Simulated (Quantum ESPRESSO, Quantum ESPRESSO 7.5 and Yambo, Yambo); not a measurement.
# Excitons of BiTeI (1T monolayer (Janus)): kernels and approximations

Aim: follow the lowest exciton of BiTeI (1T monolayer (Janus)) as the mesh is refined.

Method: PBE and many-body steps on it, plane waves, in Quantum ESPRESSO 7.5 and Yambo 5.3.0.

### 1. Starting point

The cell holds 3 atoms: 1 Bi, 1 Te and 1 I. Cell: a = 4.427 Å, b = 4.427 Å, c = 16.000 Å, α = 90.0°, β = 90.0°, γ = 120.0°. Vacuum lies along c.

The structure was relaxed with PBE. The runs that relaxed it are not among those shown. Spin-orbit coupling is left out unless a step names it.

### 2. Empty states on the mesh, 6×6×1 mesh, 163 bands

This step: Quantum ESPRESSO 7.5; DFT, PBE, plane waves, norm-conserving pseudopotentials.

The sums over transitions need many empty states on a uniform mesh; this step solves for them.

pw.in reads:

```
&control
  calculation = 'nscf'
  prefix = 'x'
  outdir = 'o'
  pseudo_dir = 'pseudo'
/
&system
  ibrav = 0
  nat = 3
  ntyp = 3
  ecutwfc = 88.0
  nbnd = 163
  force_symmorphic = .true.
/
&electrons
  conv_thr = 1e-9
  electron_maxstep = 80
  diago_full_acc = .true.
  diago_thr_init = 5e-6
/
ATOMIC_SPECIES
  Bi 208.98 Bi.upf
  Te 127.6 Te.upf
  I 126.9 I.upf
CELL_PARAMETERS angstrom
  4.4266797409 0.0000000003 0.0000000000
  -2.2133398707 3.8336171099 0.0000000000
  0.0000000000 0.0000000000 16.0000000000
ATOMIC_POSITIONS crystal
  Bi 0.0000000000 0.0000000000 0.5075591276
  Te 0.3333333333 0.6666666667 0.6141496707
  I 0.6666666667 0.3333333333 0.3782912017
K_POINTS automatic
  6 6 1 0 0 0
```

Launch:

```bash
$ OMP_NUM_THREADS=1 mpirun -n 8 pw.x -nk 4 -in pw.in > pw.out
```

Output:

```text
Program PWSCF v.7.5 starts

     This program is part of the open-source Quantum ESPRESSO suite
     for quantum simulation of materials; please cite
         "P. Giannozzi et al., J. Phys.:Condens. Matter 21 395502 (2009);
         "P. Giannozzi et al., J. Phys.:Condens. Matter 29 465901 (2017);
         "P. Giannozzi et al., J. Chem. Phys. 152 154105 (2020);
     in publications or presentations arising from this work. More details at

     Atomic positions and unit cell read from directory:
     o/x.save/

     Message from routine setup:
[...]
16.7131  16.7673  17.1790  17.5677  17.6184  17.9299  18.0116  18.4328
     [... 9 further rows ...]
    33.1112  33.1571  33.3412  33.4790  33.5540  33.9977  34.0077  34.2107
    34.3663  34.7833  34.8019

          k = 0.0000-0.5774 0.0000 ( 25498 PWs)   bands (ev):

     [... further k-points ...]

     highest occupied, lowest unoccupied level (ev):    -0.0089    1.5470

     XML data file, pseudopotentials, collected wavefunctions

=------------------------------------------------------------------------------=
   JOB DONE.
=------------------------------------------------------------------------------=
```

Wall time 62 s (8 MPI ranks of Arm Neoverse V2, shared host); peak memory 2 GiB.

This step gave:

```
gap                                                           : 1.556 eV
k of the valence top                                          : 0, 0.1667, 0
k of the conduction bottom                                    : 0, 0, 0
least direct gap                                              : 1.915 eV
k points computed                                             : 7
lowest point of the top converged band, above the valence top : 33.72 eV
```

On this mesh the gap is 1.556 eV.

The density comes from a self-consistent run that is not shown.

### 3. Conversion and set-up

This step: Yambo 5.3.0; conversion and set-up on PBE, plane waves, norm-conserving pseudopotentials.

The states are converted to the many-body program's format and the q mesh is built.

Launch:

```bash
$ (cd o/x.save; p2y > p2y.log; mv SAVE ../..); yambo > setup.log
```

Output:

```text
 Yambo, version 5.3.0

 [02] CORE Variables Setup
 =========================

  [02.01] Unit cells
  ==================

  Cell kind             :  HCP
  Atoms in the cell     :  Bi  Te  I
  number of Bi atoms    :  1
  number of Te atoms    :  1
  number of I  atoms    :  1

  List of atomic masses
  Mass of Bi    :  208.9800
  Mass of Te    :  127.6000
  Mass of I     :  126.9000

  List of atomic coordinates    : [cc]
  Bi1       :   0.00000   0.00000  15.34636  order 1
  Te1       : -0.73322E-09   4.8297       18.569      order 2
[...]
BZ  Q-points                                      :   36

 K/Q-points units:
 rlu = crystal or reduced units; cc = cartesian coordinates; iku = interal k-units

 Q [1]          [rlu]:  0.000000  0.000000  0.000000
 Q [2]          [rlu]: -0.80264E-18  0.16667       0.0000
 Q [3]          [rlu]: -0.16053E-17  0.33333       0.0000
 Q [4]          [rlu]:  0.24079E-17 -0.50000       0.0000
 Q [5]          [rlu]:  0.166667  0.166667  0.000000
 Q [6]          [rlu]:  0.166667  0.333333  0.000000
 Q [7]          [rlu]:  0.333333  0.333333  0.000000

  [03.01] X indexes
  =================

   [03.01.01] Sigma indexes
   ========================

 [06] Game Over & Game summary
```

### 4. Screening and self-energy, 6×6×1 mesh, 163 bands, screening to 108.8 eV

Now the one-shot GW correction: screening in the RPA, then the self-energy of the levels asked for.

This step: G0W0 on PBE, plane waves, norm-conserving pseudopotentials.

gw1.in reads:

```
HF_and_locXC
gw0
dyson
ppa
em1d
rim_cut
rim_w
RandQpts= 3000000
RandGvec= 100 RL
CUTGeo= "slab z"
RandGvecW= 9 RL
EXXRLvcs= 88 Ry
VXCRLvcs= 352 Ry
Chimod= "HARTREE"
% BndsRnXp
 1 | 163 |
%
NGsBlkXp= 8 Ry
% LongDrXp
 1 | 1 | 0 |
%
% GbndRnge
 1 | 163 |
%
DysSolver= "n"
ExtendOut
PPAPntXp= 27.21138 eV
% QPkrange
 2 | 2 | 35 | 38 |
 1 | 1 | 35 | 38 |
%
```

Launch:

```bash
$ OMP_NUM_THREADS=2 mpirun -n 4 yambo -F gw1.in -J gw1 -C gw1 > gw1.log
```

Output:

```text
 Yambo, version 5.3.0

 [02] CORE Variables Setup
 =========================

  [... cell, symmetries and grids as in the set-up ...]

  [02.05] Energies & Occupations
  ==============================

  [X] === General ===
  [X] Electronic Temperature                        :  0.000000  0.000000 [eV K]
  [X] Bosonic    Temperature                        :  0.000000  0.000000 [eV K]
  [X] Finite Temperature mode                       : no
  [X] El. density                                   :  0.26517E+24 [cm-3]
[...]
Sc bands terminator                              : no
  Sx RL components                                 :  25543

  QP @ state[ 1 ] K range                          :  1  2
  QP @ state[ 1 ] b range                          :   35   38
  GF energies kind                                 : Perdew, Burke & Ernzerhof(X)+Perdew, Burke & Ernzerhof(C)
  GF WF`s kind                                     : Perdew, Burke & Ernzerhof(X)+Perdew, Burke & Ernzerhof(C)
  Xs energies kind                                 : Perdew, Burke & Ernzerhof(X)+Perdew, Burke & Ernzerhof(C)
  Xs WF`s kind                                     : Perdew, Burke & Ernzerhof(X)+Perdew, Burke & Ernzerhof(C)

 [14] Game Over & Game summary
```

This step gave:

```
G0W0 gap on the points computed              : 2.488 eV
starting gap on the mesh                     : 1.556 eV
k of the valence top                         : 0, 0.1667, 0
k of the conduction bottom                   : 0, 0, 0
least direct G0W0 gap on the computed points : 2.903 eV
```

The gap on the mesh goes from 1.56 eV to 2.49 eV, a correction of +0.93 eV.

The gap opens by 0.932 eV; the next steps shift the empty bands rigidly by 0.988 eV, the correction at the start's least direct gap.

### 5. Empty states on the mesh, 6×6×1 mesh, 68 bands

This step: Quantum ESPRESSO 7.5; DFT, PBE, plane waves, norm-conserving pseudopotentials.

Changes to pw.in since step 2:

```diff
@@ -11,3 +11,3 @@
   ecutwfc = 88.0
-  nbnd = 163
+  nbnd = 68
   force_symmorphic = .true.
```

Launch:

```bash
$ OMP_NUM_THREADS=1 mpirun -n 8 pw.x -nk 4 -in pw.in > pw.out
```

Output:

```text
[banner, memory and clock lines left out]
Program PWSCF v.7.5 starts

     Atomic positions and unit cell read from directory:
     o/x.save/

     Message from routine setup:
     using ibrav=0 with symmetry is DISCOURAGED, use correct ibrav instead

     bravais-lattice index     =            0
     lattice parameter (alat)  =       8.3652  a.u.
     unit-cell volume          =    1832.3289 (a.u.)^3
     number of atoms/cell      =            3
     number of atomic types    =            3
     number of electrons       =        72.00
[...]
14.9556  15.2437  15.3427  15.4738

          k =-0.0000 0.3849 0.0000 ( 25550 PWs)   bands (ev):

  -174.3246-158.4081-153.1216-121.2885-121.2654-121.2654-108.4371-108.4371
[...]
9.8071  10.2817  10.6369  10.7633  11.0158  11.3214  11.7580  11.9192
    12.5491  13.0477  13.2785  13.6154  13.8334  14.1918  14.2950  14.4898
    14.5368  14.6381  14.8172  14.8243

          k = 0.0000-0.5774 0.0000 ( 25498 PWs)   bands (ev):

     [... further k-points ...]

     highest occupied, lowest unoccupied level (ev):    -0.0089    1.5470

     XML data file, pseudopotentials, collected wavefunctions
```

The job ended after 13 s (8 MPI ranks; peak memory 1.2 GiB).

This step gave:

| Property | Result |
| --- | --- |
| gap | 1.556 eV |
| k of the valence top | 0, 0.1667, 0 |
| k of the conduction bottom | 0, 0, 0 |
| least direct gap | 1.915 eV |
| k points computed | 7 |
| lowest point of the top converged band, above the valence top | 14.83 eV |

On this mesh the gap is 1.556 eV.

### 6. Conversion and set-up

This step: Yambo 5.3.0; conversion and set-up on PBE, plane waves, norm-conserving pseudopotentials.

Launch:

```bash
$ (cd o/x.save; p2y > p2y.log; mv SAVE ../..); yambo > setup.log
```

Output:

```text
 Yambo, version 5.3.0

 [02] CORE Variables Setup
 =========================

  [02.01] Unit cells
  ==================

  Cell kind             :  HCP
  Atoms in the cell     :  Bi  Te  I
  number of Bi atoms    :  1
  number of Te atoms    :  1
  number of I  atoms    :  1

  List of atomic masses
  Mass of Bi    :  208.9800
  Mass of Te    :  127.6000
  Mass of I     :  126.9000

  List of atomic coordinates    : [cc]
  Bi1       :   0.00000   0.00000  15.34636  order 1
  Te1       : -0.73322E-09   4.8297       18.569      order 2
[...]
BZ  Q-points                                      :   36

 K/Q-points units:
 rlu = crystal or reduced units; cc = cartesian coordinates; iku = interal k-units

 Q [1]          [rlu]:  0.000000  0.000000  0.000000
 Q [2]          [rlu]: -0.80264E-18  0.16667       0.0000
 Q [3]          [rlu]: -0.16053E-17  0.33333       0.0000
 Q [4]          [rlu]:  0.24079E-17 -0.50000       0.0000
 Q [5]          [rlu]:  0.166667  0.166667  0.000000
 Q [6]          [rlu]:  0.166667  0.333333  0.000000
 Q [7]          [rlu]:  0.333333  0.333333  0.000000

  [03.01] X indexes
  =================

   [03.01.01] Sigma indexes
   ========================

 [06] Game Over & Game summary
```

Hardware: 1 MPI rank.

(Continued in part 2 of 4.)

[Paths, hosts, dates, memory and timing lines, banners, echoed tables and standing remarks are left out of the program output.]

[Logs are printed without paths, hosts, clocks, repeated set-up lines and the standing remarks that a program may print on its own settings, such as how far it seeks lower states.]

[Runs of the session that timed out or met a known fault of the program may be left out.]

[Hosts, paths, dates, database ids (printed as entryN), source tags and the programs' standing remarks are cut or masked in the printed files.]
